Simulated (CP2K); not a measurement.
**Inner-shell spectrum of 2-methoxypyridine**

Aim: the absorption lines of gas-phase 2-methoxypyridine (C K edge), atom by atom, and how they depend on functional, basis and the core-level correction.

Calculated with CP2K 2026.2; linear-response TDDFT with core-valence separation, all-electron GAPW.

### Step 1. The starting structure

Bond lengths: C1–O2 1.424 Å, O2–C3 1.381 Å, C3–C4 1.386 Å, C4–C5 1.391 Å, C5–C6 1.390 Å, C6–C7 1.386 Å, C3–N8 1.351 Å, C7–N8 1.351 Å, C1–H9 1.094 Å, C1–H10 1.096 Å, C1–H11 1.096 Å, C4–H12 1.084 Å, C5–H13 1.086 Å, C6–H14 1.084 Å. Angles: C1–O2–C3 112.9°, O2–C1–H9 107.7°, O2–C1–H10 111.3°, O2–C1–H11 111.3°, H9–C1–H10 107.6°, H9–C1–H11 107.6°, H10–C1–H11 111.1°, O2–C3–C4 116.2°, O2–C3–N8 120.1°, C4–C3–N8 123.7°, C3–C4–C5 118.4°, C3–C4–H12 120.5°, C5–C4–H12 121.2°, C4–C5–C6 119.2°.

### Step 2. Geometry

The start structure is a rough guess, built from the bonding pattern.

The input, run.inp:

```
&GLOBAL
  PROJECT mol
  RUN_TYPE GEO_OPT
  PRINT_LEVEL LOW
  PREFERRED_DIAG_LIBRARY SCALAPACK
&END GLOBAL
&MOTION
  &GEO_OPT
    OPTIMIZER BFGS
    MAX_ITER 60
    MAX_FORCE 6.0E-4
    MAX_DR 6.0E-3
    RMS_DR 3.0E-3
  &END GEO_OPT
&END MOTION
&FORCE_EVAL
  &DFT
    BASIS_SET_FILE_NAME BASIS_MOLOPT_UZH
    POTENTIAL_FILE_NAME POTENTIAL_UZH
    CHARGE 0
    &MGRID
      CUTOFF 320
      REL_CUTOFF 40
    &END MGRID
    &SCF
      EPS_SCF 1.0E-6
      MAX_SCF 60
    &END SCF
    &XC
      &XC_FUNCTIONAL PBE
      &END XC_FUNCTIONAL
    &END XC
  &END DFT
  &SUBSYS
    &CELL
      ABC 14 14 14
      PERIODIC XYZ
    &END CELL
    &TOPOLOGY
      &CENTER_COORDINATES
      &END CENTER_COORDINATES
    &END TOPOLOGY
    &COORD
      C    -2.540400    0.424600   -0.640600
      O    -1.422800   -0.255800   -1.201600
      C    -0.286300   -0.157600   -0.422900
      C     0.844100   -0.797300   -0.907600
      C     2.015200   -0.727900   -0.159500
      C     2.013200   -0.024700    1.039900
      C     0.833600    0.582100    1.442000
      N    -0.318100    0.532300    0.737800
      H    -3.386700    0.292100   -1.321800
      H    -2.822800   -0.004900    0.326900
      H    -2.349000    1.499900   -0.554400
      H     0.810000   -1.336800   -1.846900
      H     2.919000   -1.217600   -0.509800
      H     2.908300    0.049200    1.647300
      H     0.782900    1.142400    2.371300
    &END COORD
    &KIND C
      BASIS_SET TZV2P-MOLOPT-PBE-GTH-q4
      POTENTIAL GTH-PBE-q4
    &END KIND
    &KIND O
      BASIS_SET TZV2P-MOLOPT-PBE-GTH-q6
      POTENTIAL GTH-PBE-q6
    &END KIND
    &KIND N
      BASIS_SET TZV2P-MOLOPT-PBE-GTH-q5
      POTENTIAL GTH-PBE-q5
    &END KIND
    &KIND H
      BASIS_SET TZV2P-MOLOPT-PBE-GTH-q1
      POTENTIAL GTH-PBE-q1
    &END KIND
  &END SUBSYS
&END FORCE_EVAL
```

Command:

```
$ OMP_NUM_THREADS=2 cp2k.psmp -i run.inp -o run.out
```

Numbers of over 12 decimals in the logs are rounded to 6 here.

Output:

```text
 [... set-up and first SCF ...]
    19 DIIS/Diag.  0.91E-06    1.6     0.00000092       -64.2415569472 -8.53E-14
  *** SCF run converged in    19 steps ***
  Electronic density on regular grids:        -41.9999999987        0.0000000013
  Core density on regular grids:               41.9999999972       -0.0000000028
  Total charge density on r-space grids:       -0.0000000014
  Total charge density g-space grids:          -0.0000000014
  Overlap energy of the core charge distribution:               3.46689e-06
[...]
Total charge density on r-space grids:        0.0000000188
  Total charge density g-space grids:           0.0000000188
  Overlap energy of the core charge distribution:               3.10997e-06
  Self energy of the core charge distribution:               -156.223601
  Core Hamiltonian energy:                                     47.631107
  Hartree energy:                                              63.307596
  Exchange-correlation energy:                                -18.959286
  Total energy:                                               -64.244181
 ENERGY| Total FORCE_EVAL ( QS ) energy [hartree]            -64.244181
```

Elapsed: 5.3 min, on 2 threads of Arm Neoverse V2, shared host; peak memory 1.6 GiB; 8.8 min of CPU time.

The optimisation converged. Bond lengths (Å): C1–O2 1.445, O2–C3 1.365, C3–C4 1.409, C3–N8 1.333, C4–C5 1.387, C5–C6 1.404, C6–C7 1.391, C7–N8 1.350, C–H 1.088 to 1.098.

### Step 3. C K edge, PBEh(45%), aug-cc-pVDZ

One atom of each bonding pattern is excited: C1 (bonded to O and 3 H), C3 (bonded to C, N and O), C4 (bonded to 2 C and H), C5 (bonded to 2 C and H), C6 (bonded to 2 C and H) and C7 (bonded to C, N and H).

The input, run.inp:

```
&GLOBAL
  PROJECT mol
  RUN_TYPE ENERGY
  PRINT_LEVEL LOW
  PREFERRED_DIAG_LIBRARY SCALAPACK
&END GLOBAL
&FORCE_EVAL
  &DFT
    BASIS_SET_FILE_NAME EMSL_BASIS_SETS
    POTENTIAL_FILE_NAME POTENTIAL
    AUTO_BASIS RI_XAS MEDIUM
    CHARGE 0
    &MGRID
      CUTOFF 300
      REL_CUTOFF 50
      NGRIDS 5
    &END MGRID
    &QS
      METHOD GAPW
    &END QS
    &POISSON
      PERIODIC NONE
      PSOLVER WAVELET
    &END POISSON
    &SCF
      SCF_GUESS ATOMIC
      EPS_SCF 1.0E-07
      MAX_SCF 60
    &END SCF
    &XC
      &XC_FUNCTIONAL
        &HYB_GGA_XC_PBEH
          _BETA 0.45
        &END HYB_GGA_XC_PBEH
      &END XC_FUNCTIONAL
      &HF
        FRACTION 0.45
        &MEMORY
          MAX_MEMORY 4800
        &END MEMORY
      &END HF
    &END XC
    &XAS_TDP
      &DONOR_STATES
        DEFINE_EXCITED BY_INDEX
        ATOM_LIST 1 3 4 5 6 7
        STATE_TYPES 1s 1s 1s 1s 1s 1s
        N_SEARCH 8
        LOCALIZE
      &END DONOR_STATES
      TAMM_DANCOFF T
      N_EXCITED 30
      GRID C 150 200
      &KERNEL
        RI_REGION 3
        &XC_FUNCTIONAL
          &HYB_GGA_XC_PBEH
            _BETA 0.45
          &END HYB_GGA_XC_PBEH
        &END XC_FUNCTIONAL
        &EXACT_EXCHANGE
          FRACTION 0.45
        &END EXACT_EXCHANGE
      &END KERNEL
    &END XAS_TDP
    &LOCALIZE
    &END LOCALIZE
  &END DFT
  &SUBSYS
    &CELL
      ABC 15 15 15
      PERIODIC NONE
    &END CELL
    &TOPOLOGY
      &CENTER_COORDINATES
      &END CENTER_COORDINATES
    &END TOPOLOGY
    &COORD
      C    -2.586620    0.432053   -0.624896
      O    -1.432530   -0.268276   -1.140432
      C    -0.288091   -0.168315   -0.403044
      C     0.854197   -0.814875   -0.916053
      C     2.027504   -0.731418   -0.180254
      C     2.035085   -0.017254    1.028512
      C     0.851496    0.589180    1.435422
      N    -0.302203    0.521121    0.738046
      H    -3.376400    0.251514   -1.360961
      H    -2.873803    0.040518    0.359611
      H    -2.381337    1.506915   -0.530959
      H     0.795160   -1.352620   -1.860257
      H     2.933883   -1.217149   -0.542458
      H     2.936189    0.066895    1.633163
      H     0.807468    1.161711    2.364558
    &END COORD
    &KIND C
      BASIS_SET aug-cc-pVDZ
      POTENTIAL ALL
    &END KIND
    &KIND O
      BASIS_SET aug-cc-pVDZ
      POTENTIAL ALL
    &END KIND
    &KIND N
      BASIS_SET aug-cc-pVDZ
      POTENTIAL ALL
    &END KIND
    &KIND H
      BASIS_SET aug-cc-pVDZ
      POTENTIAL ALL
    &END KIND
  &END SUBSYS
&END FORCE_EVAL
```

Output:

```text
[banner, memory and clock lines left out]
 [... set-up lines ...]
 [... banner ...]
 TOTAL NUMBERS AND MAXIMUM NUMBERS
  Total number of            - Atomic kinds:                                   4
                             - Atoms:                                         15
                             - Shell sets:                                    99
                             - Shells:                                       107
                             - Primitive Cartesian functions:                185
                             - Cartesian basis functions:                    263
                             - Spherical basis functions:                    247
  Maximum angular momentum of the orbital basis functions:                     2
 SCF PARAMETERS         Density guess:                                    ATOMIC
                        max_scf:                                              60
                        max_scf_history:                                       0
                        max_diis:                                              4
                        eps_scf:                                        1.00E-07
                        eps_scf_history:                                0.00E+00
                        eps_diis:                                       1.00E-01
                        eps_eigval:                                     1.00E-05
                        level_shift [a.u.]:                             0.000000
                        Mixing method:                           DIRECT_P_MIXING
                        No outer SCF
 Extrapolation method: initial_guess
 Number of electrons:                                                         58
 Number of occupied orbitals:                                                 29
 Number of molecular orbitals:                                                29
 Number of orbital functions:                                                247
 Number of independent orbital functions:                                    247
 SCF WAVEFUNCTION OPTIMIZATION
  Step     Update method      Time    Convergence         Total energy    Change
     1 P_Mix/Diag. 0.40E+00   29.1     3.49085983      -364.8837316205 -3.65E+02
     2 P_Mix/Diag. 0.40E+00    5.3     2.05577402      -363.6229633476  1.26E+00
     3 P_Mix/Diag. 0.40E+00    5.3     1.26302242      -363.0505554477  5.72E-01
     4 P_Mix/Diag. 0.40E+00    5.3     0.77539271      -362.7771737389  2.73E-01
     5 P_Mix/Diag. 0.40E+00    5.3     0.47484314      -362.6391819562  1.38E-01
     6 P_Mix/Diag. 0.40E+00    5.3     0.28964067      -362.5660459813  7.31E-02
     7 P_Mix/Diag. 0.40E+00    5.3     0.17589310      -362.5257572491  4.03E-02
     8 P_Mix/Diag. 0.40E+00    5.2     0.10631993      -362.5029262969  2.28E-02
     9 P_Mix/Diag. 0.40E+00    5.2     0.06395288      -362.4897320119  1.32E-02
    10 DIIS/Diag.  0.73E-03    5.2     0.03718774      -362.4820061721  7.73E-03
    11 DIIS/Diag.  0.46E-04    5.2     0.00021030      -362.4707140841  1.13E-02
    12 DIIS/Diag.  0.98E-05    5.2     0.00003952      -362.4707140931 -8.92E-09
    13 DIIS/Diag.  0.59E-05    5.2     0.00002783      -362.4707140935 -4.28E-10
    14 DIIS/Diag.  0.14E-05    5.1     0.00000619      -362.4707140936 -1.55E-10
    15 DIIS/Diag.  0.77E-06    5.1     0.00000168      -362.4707140937 -1.32E-11
    16 DIIS/Diag.  0.72E-06    5.1     0.00000086      -362.4707140937 -8.53E-13
    17 DIIS/Diag.  0.14E-06    5.1     0.00000014      -362.4707140937 -6.25E-13
    18 DIIS/Diag.  0.47E-07    5.3     0.00000010      -362.4707140937 -1.14E-13
    19 DIIS/Diag.  0.25E-07    5.4     0.00000002      -362.4707140937  1.71E-13
  *** SCF run converged in    19 steps ***
  Electronic density on regular grids:        -43.0823765381       14.9176234619
  Core density on regular grids:               58.0000000000       -0.0000000000
  Hard and soft densities (Lebedev):         -306.7872732614     -291.8696492616
  Total Rho_soft + Rho1_hard - Rho1_soft      -58.0000005379
  Total charge density (r-space):              -0.0000005379
  Total Rho_soft + Rho0_soft (g-space):        -0.0000006308
  Overlap energy of the core charge distribution:               1.12775e-05
  Self energy of the core charge distribution:               -305.259494
  Core Hamiltonian energy:                                    -54.584585
  Hartree energy:                                             112.987143
  Exchange-correlation energy:                                -11.605777
  Hartree-Fock Exchange energy:                               -21.771787
  GAPW| Exc from hard and soft atomic rho1:                   -16.862868
  GAPW| local Eh = 1 center integrals:                        -65.373356
  Total energy:                                              -362.470714
  !===========================================================================!
  !                              XAS TDP                                      !
  !    Starting TDDFPT driven X-rays absorption spectroscopy calculations     !
  !===========================================================================!
  # Create and initialize the XAS_TDP environment
 LOCALIZE| The spread relative to a set of orbitals is computed
 LOCALIZE| Orbitals to be localized: Those with index between          1 and        8
[...]
# Diagonalize localized MOs wrt the KS matrix in the subspace of each excited
    atom for better donor state identification.
  # Assign the relevant subset of the    8  lowest energy MOs to excited atoms
                    Associated    Associated        Distance to   MO spread (Ang^2)
  Spin  MO index    atom index     atom kind    MO center (Ang)   -w_i ln(|z_ij|^2)
     1         3             3             C          9.681E-05           2.756E-02
     1         4             1             C          1.030E-04           2.756E-02
     1         5             7             C          7.425E-05           2.757E-02
     1         6             5             C          4.446E-06           2.757E-02
     1         7             4             C          2.048E-05           2.758E-02
     1         8             6             C          1.060E-05           2.757E-02
  # Integrating the xc kernel on the atomic grids ...
      Excited atom, natoms in RI_REGION:
                 1                    7
                 3                   11
                 4                    9
                 5                    9
                 6                    9
                 7                    8
  # Computing the RI 3-center Coulomb integrals ...
  # Computing the RI 3-center Exchange integrals for batch    1(/   3) of 2 atoms of kind: C
  # Start of calculations for donor state of type 1s for atom   5 of kind C
    The following localized MO(s) have been associated with the donor state(s)
    based on the overlap with the components of a minimal STO basis:
                                             Spin   MO index     overlap(sum)
                                                1          6          0.98034
    The next best overlap for spin 1 is 0.00000 for MO with index    1
    Mulliken population analysis retricted to the associated MO(s) yields:
                                                  Spin  MO index     charge
                                                     1         6      0.979
    Calculations done:
    First singlet XAS excitation energy (eV):                281.246189
  # Start of calculations for donor state of type 1s for atom   7 of kind C
    The following localized MO(s) have been associated with the donor state(s)
    based on the overlap with the components of a minimal STO basis:
                                             Spin   MO index     overlap(sum)
                                                1          5          0.98658
    The next best overlap for spin 1 is 0.00000 for MO with index    1
    Mulliken population analysis retricted to the associated MO(s) yields:
                                                  Spin  MO index     charge
                                                     1         5      0.986
    Calculations done:
    First singlet XAS excitation energy (eV):                281.735889
  # Computing the RI 3-center Exchange integrals for batch    2(/   3) of 2 atoms of kind: C
  # Start of calculations for donor state of type 1s for atom   4 of kind C
    The following localized MO(s) have been associated with the donor state(s)
    based on the overlap with the components of a minimal STO basis:
                                             Spin   MO index     overlap(sum)
                                                1          7          0.97708
    The next best overlap for spin 1 is 0.00000 for MO with index    1
    Mulliken population analysis retricted to the associated MO(s) yields:
                                                  Spin  MO index     charge
                                                     1         7      0.975
    Calculations done:
    First singlet XAS excitation energy (eV):                281.369969
  # Start of calculations for donor state of type 1s for atom   6 of kind C
    The following localized MO(s) have been associated with the donor state(s)
    based on the overlap with the components of a minimal STO basis:
                                             Spin   MO index     overlap(sum)
                                                1          8          0.97862
    The next best overlap for spin 1 is 0.00000 for MO with index    1
    Mulliken population analysis retricted to the associated MO(s) yields:
                                                  Spin  MO index     charge
                                                     1         8      0.977
    Calculations done:
    First singlet XAS excitation energy (eV):                281.714820
  # Computing the RI 3-center Exchange integrals for batch    3(/   3) of 2 atoms of kind: C
  # Start of calculations for donor state of type 1s for atom   1 of kind C
    The following localized MO(s) have been associated with the donor state(s)
    based on the overlap with the components of a minimal STO basis:
                                             Spin   MO index     overlap(sum)
                                                1          4          0.99357
    The next best overlap for spin 1 is 0.00000 for MO with index    1
    Mulliken population analysis retricted to the associated MO(s) yields:
                                                  Spin  MO index     charge
                                                     1         4      0.994
    Calculations done:
    First singlet XAS excitation energy (eV):                284.967810
  # Start of calculations for donor state of type 1s for atom   3 of kind C
    The following localized MO(s) have been associated with the donor state(s)
    based on the overlap with the components of a minimal STO basis:
                                             Spin   MO index     overlap(sum)
                                                1          3          0.98826
    The next best overlap for spin 1 is 0.00000 for MO with index    1
    Mulliken population analysis retricted to the associated MO(s) yields:
                                                  Spin  MO index     charge
                                                     1         3      0.988
    Calculations done:
    First singlet XAS excitation energy (eV):                283.477509
  !===========================================================================!
  !     End of TDDFPT driven X-rays absorption spectroscopy calculations      !
  !===========================================================================!
 ENERGY| Total FORCE_EVAL ( QS ) energy [hartree]           -362.470714
```

Run time: 2.5 min. Hardware: 2 threads; peak memory 3.5 GiB; 4.6 min of CPU time.

247 basis functions. The leading line of an atom is its first one with 35 % of the strongest within 2.5 eV of its lowest line over the strength cut. The first lines with a strength over 0.0015, states within 0.01 eV together:

```csv
atom,energy (eV),states,"strength, one atom"
C1 (bonded to O and 3 H),284.97,1,0.0403
,285.30,1,0.0015
,285.67,1,0.0047
,285.97,1,0.0226
,286.11,1,0.0167
,286.47,1,0.0025
,286.80,1,0.0028
"C3 (bonded to C, N and O)",283.48,1,0.0652
,287.71,1,0.0074
,287.83,1,0.0029
,287.94,1,0.0053
,289.09,1,0.0025
,289.28,1,0.0036
,289.45,1,0.0018
C4 (bonded to 2 C and H),281.37,1,0.0448
,283.28,1,0.0023
,284.41,1,0.0097
,285.33,1,0.0039
,285.87,1,0.0029
,285.92,1,0.0017
,285.94,1,0.0021
C5 (bonded to 2 C and H),281.25,1,0.0556
,284.62,1,0.0117
,285.87,1,0.0017
,286.33,1,0.0026
,286.99,1,0.0022
,287.30,1,0.0052
,287.50,1,0.0016
C6 (bonded to 2 C and H),281.71,1,0.0499
,284.13,1,0.0108
,285.33,1,0.0018
,285.76,1,0.0025
,285.94,1,0.0023
,286.47,1,0.0019
,286.65,1,0.0037
"C7 (bonded to C, N and H)",281.74,1,0.0567
,285.24,1,0.0111
,286.19,1,0.0030
,286.69,1,0.0022
,287.66,1,0.0055
,288.07,1,0.0036
,288.53,1,0.0069
```

On this uncorrected scale the thresholds (GW2X ionisation energy less its shift, from the run below) lie at C1 287.1, C3 288.6, C4 286.2, C5 286.6, C6 286.1 and C7 287.1 eV; lines above them are discretised continuum.

Broadened with Gaussians of full width 0.5 eV, alike atoms added (oscillator strength per eV; rows of zeros left out):

```csv
E (eV),sum,C1,C3,C4
280.75,0.008,0.000,0.000,0.001
281.00,0.072,0.000,0.000,0.018
281.25,0.192,0.000,0.000,0.072
281.50,0.234,0.000,0.000,0.070
281.75,0.222,0.000,0.000,0.017
282.00,0.089,0.000,0.000,0.001
282.25,0.010,0.000,0.000,0.000
282.75,0.001,0.000,0.000,0.000
283.00,0.012,0.000,0.010,0.002
283.25,0.073,0.000,0.069,0.004
283.50,0.125,0.000,0.122,0.003
283.75,0.059,0.000,0.054,0.001
284.00,0.028,0.000,0.006,0.003
284.25,0.038,0.000,0.000,0.014
284.50,0.048,0.007,0.000,0.017
284.75,0.071,0.045,0.000,0.005
285.00,0.097,0.076,0.001,0.003
285.25,0.073,0.037,0.002,0.007
285.50,0.043,0.017,0.001,0.008
285.75,0.068,0.041,0.000,0.011
286.00,0.101,0.072,0.000,0.012
286.25,0.071,0.046,0.000,0.005
286.50,0.044,0.015,0.000,0.006
286.75,0.043,0.008,0.000,0.010
287.00,0.044,0.008,0.000,0.012
287.25,0.055,0.014,0.002,0.016
287.50,0.089,0.025,0.011,0.024
287.75,0.112,0.037,0.026,0.019
288.00,0.112,0.046,0.020,0.010
288.25,0.107,0.050,0.008,0.006
288.50,0.090,0.044,0.004,0.006
288.75,0.064,0.021,0.003,0.010
289.00,0.066,0.012,0.008,0.012
```

[end of part 1 of 2]

[Banner, clock and machine lines of the logs are left out without a mark of their own.]

[Logs are printed without paths, hosts, clocks, repeated set-up lines and the standing remarks that a program may print on its own settings, such as how far it seeks lower states.]

[Hosts, paths, dates, database ids (printed as entryN), source tags and the programs' standing remarks are cut or masked in the printed files.]
